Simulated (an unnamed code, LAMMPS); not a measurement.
# How settings change the result for free surface of ionic liquid MMIM+ acetate at 300 K (92 atoms), part 3 of 3

One fixed geometry of free surface of ionic liquid MMIM+ acetate at 300 K (92 atoms) is solved on a ladder of settings. A setting counts as converged where the r.m.s. difference of forces stays under 1 % of the r.m.s. force.

unnamed code; Kohn-Sham DFT, PBE+D3(BJ), PAW (set soft_2), plane waves.

The cell: 28 C, 8 N, 48 H and 8 O. The network of contacts between molecules at the start is that of the classical potential that made the cell. Beside vacuum, support functions can miss their usual error bounds without a warning. Only the Γ point is sampled, in a cell whose shortest periodic width is 9 Å.

So far. Step 8 (Functional LDA (no dispersion)): Forces differ from the reference by 297 meV/Å r.m.s., 35 % of their size; the gap by +0.084 eV. Step 9 (Isolated slab (cell lengthened by the program)): Forces differ from the reference by 7.3 meV/Å r.m.s., 0.86 % of their size; the energy by +0.21 meV/atom and the gap by -0.21 eV. It took 67 s and 10 cycles; the reference's time can't be set against it, since the two runs asked for unlike analyses.

## Step 10: Support functions medium

The cell is solved in localised support functions. Besides, the program derives a nominal cutoff of 464 eV for this run, against the reference's 420.

This step: Kohn-Sham DFT, PBE+D3(BJ), PAW (set soft_2), localised support functions (medium) (unnamed code).

The input, input.yaml:

```yaml
crystal:
  lattice:
    - [8.89919, 0.0, 0.0]
    - [0.0, 8.89919, 0.0]
    - [0.0, 0.0, 23.65416]
  atoms:
    [... the 92 atom lines of step 3 ...]
kpoints:
  mp_grid: { grid: [1, 1, 1] }
hamiltonian:
  xc: pbe
  dispersion: d3bj
scf:
  occupations: { method: gaussian, width: 0.025 }
  eigensolver: { kind: { support_functions: { accuracy: medium } } }
  mixing: { beta: 0.2 }
  max_iter: 150
output:
  forces: true
  populations: true
  dos:
    method: { smearing: { sigma: 0.15 } }
    de: 0.1
    projected: { site_lists: { C: [C], H: [H], "N": ["N"], O: [O] } }
  eigenvalues: true
```

Launch:

```sh
$ dft run input.yaml --threads 4 --pin off --max-ram 8192MiB --backend cpu --events-out ev --progress --plain --runs-dir out
```

Numbers of over 12 decimals in the logs are rounded to 6 here.

Output:

```text
[...]
Crystal: 92 atoms, lattice volume = 1873.305 Å³
Basis set: ecut = 464 eV, 42515 PW (Γ), exchange–correlation on 144×144×360 points (8 copies of the dense FFT grid, shifted against one another)
Bands: 149, of which v1, the nominal top of the filled ones, is band 124 counted from 1 (123 counted from 0)
Symmetry: 1 space group operations
k-points: 1
[...]
SCF iter   1: F=—  HF=-15426.535524 eV  |F-HF|=—  |Δ(HF+E_count)|=         —  Δρ=7.87e-2  dr2=1.20e2  ethr=1.00e-1
[...]
SCF iter  16: F=—  HF=-15402.376355 eV  |F-HF|=—  |Δ(HF+E_count)|=   2.73e-4  Δρ=3.55e-5  dr2=2.23e-5  ethr=6.98e-9  κ⁻¹=5.5e-5(r=7)
SCF iter  17: F=-15402.376430 eV  HF=-15402.376430 eV  |F-HF|=5.47e-8  |Δ(HF+E_count)|=   7.54e-5  Δρ=8.97e-6  dr2=1.49e-6  ethr=6.98e-9
SCF 1 converged in 17 iterations: F = -15402.377736 eV  dr2 = 1.49e-6
[...]
output.dos: on the support functions the solved levels are converged up to 3.174 eV from the Fermi level, so that the curves end at 2.321 eV, below the run's highest bands: a larger scf.n_extra_bands or scf.max_iter (beside forces or a stress its default or more) can extend them
SCF converged after 17 iterations
Stability not checked: this state was not tested for a lower state beside it, because the mixer in use, unlike msr1, does not test its closes by its own steps (another_mixer; see scf.mixing.algorithm and scf.lower_state_search)
Free energy (F): -15402.377736 eV
[...]
Internal energy: -15402.377736 eV  (E = F + TS)
E sigma→0 (E₀):  -15402.377736 eV
Fermi energy:    -0.456617 eV
[...]
Σ components = -15402.377736   (vs F -15402.377736, Δ=0.00e0)
--- Forces (eV/Å), atoms counted from 1 ---
  atom   1  C      0.50717641     0.49023207     1.29038787
  atom   2  N      1.07354115    -2.39341101    -0.14720775
  atom   3  C      0.17105245     2.42109280     0.18380577
  atom   4  C     -0.92321606     0.04262419     0.55344213
[...]
atom  92  H      0.16175763    -0.27430479    -0.04634633
  max |Σ_I F_I| component: 1.15e-3 eV/Å
--- Band table (eV) ---
[...]
--- Löwdin populations: 92 sites ---
  site symbol       q [e]
     0      C      4.3724
     1      N      4.9321
     2      C      4.0709
[...]
91      H      0.8125
  spilling = 0.015360 (of n_electrons = 248.000000)
[...]
```

It took 4.1 min on 4 threads of Arm Neoverse N1, shared host; peak memory 4.5 GiB.

The program notes that the band table was not solved further than the SCF left it and it switched symmetry off.

Keys that differ from the reference: support_functions.accuracy = "medium", scf.max_iter = 150 and scf.mixing.beta = 0.2.

Forces differ from the reference by 5.4 meV/Å r.m.s., 0.64 % of their size, within a tolerance of 1 %; the energy by -3.9 meV/atom. It took 4.1 min and 17 cycles; the reference's time can't be set against it, since the two runs asked for unlike analyses.

## Step 11: Another try, on a changed input

The input is spoilt on purpose; the run shows how that looks.

This step: Kohn-Sham DFT, PBE+D3(BJ), PAW (set soft_2), localised support functions (low) (unnamed code).

input.yaml, the sections that differ from step 10:

```yaml
scf:
  occupations: { method: tetrahedron }
  eigensolver: { kind: { support_functions: { accuracy: low } } }
  mixing: { beta: 0.2 }
  max_iter: 60
output:
  forces: true
# crystal, kpoints, hamiltonian: as in step 10
```

Output:

```text
Error: scf.eigensolver.kind.support_functions with scf.occupations.method: tetrahedron|tetrahedron_uncorrected — tetrahedra are not implemented on support functions; set another scf.occupations.method, or use scf.eigensolver.kind: auto
```

Run time: 0.04 s. Hardware: 4 threads; peak memory 0.033 GiB.

The run ended with an error.

The program's message: “Error: scf.eigensolver.kind.support_functions with scf.occupations.method: tetrahedron|tetrahedron_uncorrected — tetrahedra are not implemented on support functions; set another scf.occupations.method …”

The fault in the input: tetrahedra on support functions (support_functions.accuracy = "low", scf.mixing.beta = 0.2, scf.occupations.method = "tetrahedron" and scf.occupations.width removed). The fix is to go back to the occupations of the reference.

## Step 12: Other settings

Changed here: scf.eigensolver.kind = "davidson" and scf.initial_density.chi_scale = 0.0.

This step: Kohn-Sham DFT, PBE+D3(BJ), PAW (set soft_2), plane waves (unnamed code).

input.yaml, the sections that differ from step 11:

```yaml
scf:
  occupations: { method: gaussian, width: 0.025 }
  eigensolver: { kind: davidson }
  initial_density: { chi_scale: 0.0 }
output:
  forces: true
  populations: true
  dos:
    method: { smearing: { sigma: 0.08 } }
    de: 0.1
    projected: { site_lists: { C: [C], H: [H], "N": ["N"], O: [O] } }
  eigenvalues: true
# crystal, kpoints, hamiltonian: as in step 11
```

Output:

```text
[...]
Crystal: 92 atoms, lattice volume = 1873.305 Å³
Basis set: ecut = 420 eV, 36623 PW (Γ), exchange–correlation on 120×120×320 points (8 copies of the dense FFT grid, shifted against one another)
Bands: 216, of which v1, the nominal top of the filled ones, is band 124 counted from 1 (123 counted from 0)
Symmetry: 1 space group operations
[...]
k-points: 1
[...]
iter 1 solved again at ethr=5.60e-2 eV; its pass at ethr=1.00e-1 eV (dr2=1.39e2 eV) is discarded
SCF iter   1: F=—  HF=-15450.614935 eV  |F-HF|=—  |Δ(HF+E_count)|=         —  Δρ=8.59e-2  dr2=1.39e2  ethr=5.60e-2  ⟨swp⟩=2.0  Hψ=1240  notcnv=0
[...]
SCF iter  11: F=—  HF=-15402.015845 eV  |F-HF|=—  |Δ(HF+E_count)|=   4.63e-8  Δρ=5.62e-6  dr2=4.19e-7  ethr=1.07e-9  ⟨swp⟩=4.0  Hψ=376  notcnv=0
SCF iter  12: F=-15402.015845 eV  HF=-15402.015845 eV  |F-HF|=1.71e-8  |Δ(HF+E_count)|=   6.32e-8  Δρ=1.99e-6  dr2=4.33e-8  ethr=1.69e-10  ⟨swp⟩=4.0  Hψ=360  notcnv=0
SCF 1 converged in 12 iterations: F = -15402.015845 eV  dr2 = 4.33e-8
  Residual-converged pass: ⟨swp⟩=3.0  Hψ=425  notcnv=0  max |occ|·‖R‖ = 5.1e-6 eV (tolerance 6.7e-6 eV)  dr2=4.62e-8  dr2_onsite=1.67e-9  max |Δocc| = 0.0e0
[...]
SCF converged after 12 iterations
Free energy (F): -15402.015845 eV
[...]
Internal energy: -15402.015845 eV  (E = F + TS)
E sigma→0 (E₀):  -15402.015845 eV
Fermi energy:    -0.455622 eV
[...]
Σ components = -15402.015845   (vs F -15402.015845, Δ=0.00e0)
--- Forces (eV/Å), atoms counted from 1 ---
  atom   1  C      0.51102970     0.49841818     1.29436158
  atom   2  N      1.07232684    -2.39641261    -0.14956402
  atom   3  C      0.17782605     2.42004963     0.18697469
  atom   4  C     -0.92383762     0.03604026     0.54883044
[...]
atom  92  H      0.15283234    -0.27027687    -0.04583309
  max |Σ_I F_I| component: 6.53e-5 eV/Å
--- Band table (eV) ---
[...]
--- Löwdin populations: 92 sites ---
  site symbol       q [e]
     0      C      4.3725
     1      N      4.9323
     2      C      4.0710
[...]
91      H      0.8124
  spilling = 0.015356 (of n_electrons = 248.000000)
```

Wall time 42 s (4 threads); peak memory 1.6 GiB.

Forces differ from the reference by 0.016 meV/Å r.m.s., 0.0018 % of their size, well within a tolerance of 1 %. It took 42 s and 12 cycles; the reference's time can't be set against it, since the two runs asked for unlike analyses.

Runs without a result: support functions high (refused); support functions high (refused).

## Step 13: All settings compared

Differences are against the plane-wave reference (Kohn-Sham DFT, PBE+D3(BJ), PAW (set soft_2), plane waves), whose r.m.s. force component is 0.840 eV/Å. Energies are set beside the reference only for runs with its functional, potentials and electron count. Times are for 4 threads of Arm Neoverse N1, shared host. The reference's time includes ELF and grids, which some other runs skip.

```csv
run,"Δ force, r.m.s. (meV/Å)",share of r.m.s. force (%),Δ energy (meV/atom),Δ gap (eV),cycles,time,host memory (GiB)
reference,-,-,-,-,10,27 s,1.6
own harder PAW set (930 eV),8.73,1.04,-,-2.0e-4,12,1.8 min,5.4
accuracy high,0.001,1.0e-4,0,0,10,26 s,1.8
functional LDA (no dispersion),297,35.3,-,0.0837,10,24 s,1.4
isolated slab (cell lengthened by the program),7.26,0.864,0.211,-0.207,10,67 s,3.3
support functions medium,5.37,0.639,-3.93,-4.0e-4,17,4.1 min,4.5
scf.eigensolver.kind = "davidson" and scf.initial_density.chi_scale = 0.0,0.016,0.0018,0,1.0e-4,12,42 s,1.6
```

## Step 14: What the reference run shows

With the settings judged, the reference run is read for its physics.

Length of the force by element:

```csv
element,coordination,atoms,mean length of the force (eV/Å),spread,least,most
C,all,28,1.65,0.759,0.409,2.99
H,all,48,1.08,0.622,0.314,2.79
N,all,8,1.50,0.704,0.447,2.63
O,all,8,0.845,0.366,0.261,1.29
```

Löwdin charges by element (they lack the spilled electrons, 0.041 e an atom on average):

| element | coordination | atoms | mean charge (e) | spread | least | most |
| --- | --- | --- | --- | --- | --- | --- |
| C | all | 28 | -0.102 | 0.332 | -0.562 | 0.569 |
| H | all | 48 | 0.226 | 0.0263 | 0.164 | 0.270 |
| N | all | 8 | 0.0627 | 0.009 | 0.0506 | 0.0795 |
| O | all | 8 | -0.583 | 0.0095 | -0.596 | -0.565 |

Density of states as counts of states in windows of 1 eV (from the Fermi level), total and the larger projections:

```csv
from (eV),to (eV),total,C p,H s,O p,N p,C s
-18,-17,7.8,0.8,0.9,0.0,2.2,3.5
-17,-16,8.2,0.2,1.1,0.0,3.1,3.7
-16,-15,0.3,0.0,0.1,0.0,0.1,0.1
-15,-14,11.8,1.2,2.9,0.0,1.8,5.2
-14,-13,11.3,2.9,2.0,0.0,2.7,3.0
-13,-12,8.4,3.3,1.6,0.0,0.9,1.9
-12,-11,4.2,1.8,1.1,0.0,0.5,0.6
-11,-10,7.5,3.3,1.3,0.0,1.9,0.6
-10,-9,14.5,6.9,2.4,0.1,4.3,0.5
-9,-8,35.5,17.0,7.4,1.9,5.6,1.8
-8,-7,16.8,9.7,4.5,0.8,1.0,0.2
-7,-6,33.7,17.0,7.1,6.3,1.0,0.1
-6,-5,10.1,3.0,1.6,4.7,0.1,0.0
-5,-4,14.8,5.3,2.3,2.6,4.4,0.0
-4,-3,7.2,6.5,0.1,0.2,0.4,0.0
-3,-2,8.2,0.3,0.0,7.7,0.0,0.0
-2,-1,15.8,1.3,0.2,13.7,0.0,0.2
-1,1,0.0,0.0,0.0,0.0,0.0,0.0
1,2,14.1,7.3,1.6,0.1,3.0,0.4
2,3,12.1,3.4,2.5,0.1,0.6,0.8
3,4,28.7,5.0,5.7,1.5,0.4,1.7
4,5,32.1,5.5,6.0,1.2,0.5,1.6
```

The curve was stored every 0.100 eV, coarse against its broadening of 0.08 eV, so these counts are rough.

Between -25 and -18 eV lie 32 more states.

The levels nearest the highest filled one (over half full), pooled over k-points and spins:

```
level less the highest filled one (eV)  occupation
                                -0.380           2
                                -0.354           2
                                -0.159           2
                               -0.0811           2
                               -0.0344           2
                                     0           2
                                  2.30           0
                                  2.37           0
                                  2.46           0
                                  2.51           0
                                  2.84           0
                                  2.99           0
```

Planar average of the electrostatic potential energy along the normal, with the Fermi level as zero, after a running mean with a triangular window 4 Å wide at its base:

```csv
height (Å),potential energy (eV)
0.0,3.11
0.7,3.08
1.3,3.05
2.1,2.99
2.7,2.87
3.4,2.34
4.0,1.51
4.7,0.16
5.3,-0.74
6.1,-0.99
6.7,-0.54
7.4,0.28
8.1,0.21
8.7,-0.54
9.5,-1.42
10.1,-1.31
10.8,-0.27
11.4,0.40
12.1,0.29
12.7,-0.50
13.5,-1.55
14.0,-1.93
14.8,-1.88
15.4,-1.66
16.1,-1.40
16.9,-0.79
17.4,0.08
18.2,1.30
18.8,2.05
19.5,2.68
20.1,2.96
20.8,3.16
21.4,3.19
22.2,3.17
22.8,3.14
23.5,3.11
```

Valence density in the cb plane at fractional x = 0.589, with atoms of C and H and N and O within 0.2 Å of it. It is the smooth field of the valence electrons, not physical close to the nuclei.

Ten steps, logarithmic in the rise over the least value, from '0' (0.0 e/Å³) to '9' (6.6 e/Å³), each cell a mean:
```
00000000013566667642100111100000000001367753
00000000013454456653101112210000000001468864
00000000013444556653111234431000000001357753
00000000013456777653111235642000000011245542
00000000012457887532101235642000000012322221
00000000001357886421000123421000000123321100
00000000000136775310000011110000000023321000
00000000000135665310000111100000000011110001
00000000001346776421001223210000000000000123
00000000001456676421001355420000000000001246
00000000001355554310002467521000000000002479
00000000000223332110001355420000000010002589
00000000000011110000001233210000001222112478
00000000000000000000000111100000012454211245
00000000000000000000000000000000013575311122
00000000000000000000000000000000012465310001
00000000001100000000000000000000011233100001
00000000123310000000000000000111111111000123
00000000245421011100000111101233332210001235
00000001245421123310001333211244444321002356
00000001234322245531012454311234456531012467
00000001123333456531012455321123356641113467
00000001123455667642012344310011234431123456
00000000013567677642101222110000112211245544
```
Columns run along c (16.0 Å, from fractional 0.04 to 0.72 of the cell), rows up along b (8.9 Å). Atoms in or near the plane, at fractional coordinates: C at (0.71, 0.13), H at (0.43, 0.55), H at (0.44, 0.83), H at (0.60, 0.38), H at (0.58, 0.10), C at (0.28, 0.02), N at (0.26, 0.78), O at (0.71, 0.51).

ELF in the cb plane at fractional x = 0.589, with atoms of C and H and N and O within 0.2 Å of it. It is the smooth field of the valence electrons, not physical close to the nuclei.

Ten even steps from '0' (0.00 × 1e-1) to '9' (9.97 × 1e-1), each cell a mean:
```
77655788410000000000000100167754100000000000
65214787510001222000000000267677300000000000
54224556620025898510000000136677510000000000
66657766520137999830000000112455410000000000
67735864410038999930000003531111100000000000
36645631100015899720000026984000000000011100
03688510000000232100000027995100000000355310
13565531000000000000000015872000122002688620
88732663000135542000000001110014665103899730
99965764100379997300000000000257887303898620
99865652001589999510000000000478778401676310
99743321001479998410001232100488557410232100
66311100001246775200003678610378777410010000
01000000000011221000004899950146765200000000
00000000000000000000004899971012322100000000
20000000000000000000001699972000000000000000
96100000000000000001000147740000135420000000
98200210000000000037620001100013699983000000
98103773000234320069963320000246899995000000
95016997102567641069976775100477679974100000
51027998202788762048868999401477227753100000
22237997202678773015558999300356446642000000
56664476200467763001127997101224555431000000
77872166300123331000014762035431122210000000
```
Columns run along c (16.0 Å, from fractional 0.21 to 0.89 of the cell), rows up along b (8.9 Å). Atoms in or near the plane, at fractional coordinates: C at (0.71, 0.13), H at (0.73, 0.23), H at (0.43, 0.55), H at (0.44, 0.83), H at (0.60, 0.38), H at (0.58, 0.10), C at (0.28, 0.02), N at (0.26, 0.78), O at (0.71, 0.51).

Mean Löwdin charges: C -0.10, H +0.23, N +0.06, O -0.58 e (they miss 1.5 % of the electrons, so they add up to more than the cell's charge). The largest share in the top eV of filled states is O p (90 % of the projected weight), and in the lowest eV of empty states C p (60 % of the projected weight).

## Step 15: Local order

Bonds and neighbours are counted at the geometry of the runs.

Normalised to the volume that the atoms fill. g(r), total and by pair (bins of 0.2 Å):

```
r (Å)  total   H-H    H-C   H-N   H-O   C-C    C-N
 1.00   3.42  0.00  10.75  0.00  0.00  0.00   0.00
 1.20   2.48  0.00   5.80  0.00  0.00  0.00   0.00
 1.40   1.98  0.00   0.00  0.00  0.00  3.67  30.90
 1.60   0.26  0.34   0.00  0.00  0.00  1.77   0.00
 1.80   1.34  4.81   0.00  0.41  0.00  0.00   0.00
 2.00   0.78  0.26   0.29  6.87  0.00  0.00   0.00
 2.20   1.63  0.09   1.34  5.93  0.00  2.31   4.08
 2.40   0.82  0.74   0.15  0.00  1.46  2.80   0.00
 2.60   1.04  0.99   1.02  0.22  3.85  0.86   0.00
 2.80   1.00  0.78   1.56  0.17  2.91  0.00   0.00
 3.00   0.73  0.75   0.91  0.17  1.29  0.00   0.00
 3.20   1.16  0.88   1.70  1.09  1.96  0.00   0.00
 3.40   0.83  0.82   0.82  1.02  1.01  0.38   0.21
 3.60   0.98  1.11   0.79  0.66  0.34  1.96   1.92
 3.80   0.99  0.90   0.99  0.97  0.60  1.25   1.33
 4.00   1.00  0.92   1.00  1.25  0.89  1.23   1.24
 4.20   0.97  1.00   0.81  1.15  1.13  0.95   0.96
 4.40   0.98  0.91   0.94  1.12  0.82  1.16   0.76
 4.60   0.88  0.90   1.03  0.61  0.81  0.72   0.59
 4.80   0.97  1.10   0.98  0.43  0.87  1.21   0.73
 5.00   0.95  1.20   0.77  0.92  0.97  0.90   0.78
 5.20   1.17  1.10   1.19  1.21  1.11  0.99   1.46
 5.40   0.99  1.20   0.91  0.74  1.19  0.82   1.11
 5.60   0.88  0.69   1.01  1.23  1.01  0.53   1.09
 5.80   0.97  0.99   0.96  1.15  0.98  0.84   1.02
 6.00   0.87  0.94   0.90  0.87  0.60  1.01   0.82
 6.20   0.97  0.84   1.14  1.15  0.78  1.10   0.65
 6.40   0.95  0.85   0.97  0.88  1.16  1.30   0.66
```

The surroundings of C33, which bears the longest force, nearest first, numbered as they follow in the input and with coordinates relative to it.

```
atom      x      y      z  distance (Å)  Löwdin charge (e)     Fx     Fy  Fz (eV/Å)
 C33   0.00   0.00   0.00          0.00              -0.32   2.93  -0.37       0.47
 H42   0.18   1.09  -0.07          1.10               0.22  -0.43  -0.21      -0.02
 H40   0.15  -0.29   1.09          1.14               0.23   0.21   0.15      -1.31
 H41   0.83  -0.48  -0.69          1.18               0.20  -1.54   0.59       1.45
 N34  -1.30  -0.38  -0.43          1.42               0.07   0.19  -0.02       0.40
 C39  -1.56  -1.50  -1.10          2.43               0.03  -0.65   0.34      -0.25
 C35  -2.46   0.21  -0.03          2.47              -0.03  -0.52   0.70      -0.73
 H43  -2.43   1.16   0.45          2.73               0.25  -0.18   0.42       0.50
 H48  -0.84  -2.25  -1.35          2.76               0.26   0.31  -0.55      -0.29
 O88   2.52  -0.52   1.83          3.16              -0.59  -0.16   0.36      -0.64
 H76  -0.50   1.84  -2.63          3.25               0.17   0.61   1.37      -0.22
 H78   0.69   2.75  -1.60          3.25               0.18  -0.08   0.35      -0.82
```

## Step 16: Outcome

```json
{
 "free energy per atom": "-167.4132 eV/atom",
 "r.m.s. force component": "0.8403 eV/Å",
 "gap (highest filled to lowest empty level)": "2.296 eV",
 "wall time of the 7 DFT runs": "9 min"
}
```

Tightening the reference moves its forces by 0.86 % with cutting off the images along the normal and 1.0e-4 % with the preset high at the same cutoff, within the tolerance. No finished run tests a higher cutoff or a denser k-mesh on its own, so convergence there is open. Of the other numerical variants, scf.eigensolver.kind = "davidson" and scf.initial_density.chi_scale = 0.0 (0.0018 %) and support functions medium (0.64 %) stay within 1 % of the reference. Accuracy high had no effect here: forces stay within 0.002 meV/Å and the energy within 0.002 meV/atom. Among the changes of functional, dispersion, potentials or spin set against this reference, functional LDA (no dispersion) moves the forces most, by 297 meV/Å r.m.s. (35 %). At 92 atoms the run with support functions medium takes roughly 9.1 times the time of plane waves (whose run also made extra analyses, so the like-for-like ratio is larger), in 17 SCF cycles against 10. In energy the support functions at preset levels lie below plane waves at 420 eV. Their grid holds more waves than that cutoff, so part of the difference is likely the reference's own basis error.

In the run with isolated slab (cell lengthened by the program): the potential stands 4.53 eV above the highest filled level over the upper face and 3.85 eV under the lower one, a reading of the ionisation potential at this level; the difference is the slab's dipole. In the reference run: filled and empty levels are parted by 2.30 eV (at Γ alone); a semilocal functional tends to put such gaps too low.

Caveats: The force components of 0.84 eV/Å r.m.s. hold both thermal displacement and the mismatch between the potential that made the cell and DFT, above all in bond lengths inside molecules.

[Logs are printed without paths, hosts, clocks, repeated set-up lines and the standing remarks that a program may print on its own settings, such as how far it seeks lower states.]

[Hosts, paths, dates, database ids (printed as entryN), source tags and the programs' standing remarks are cut or masked in the printed files.]
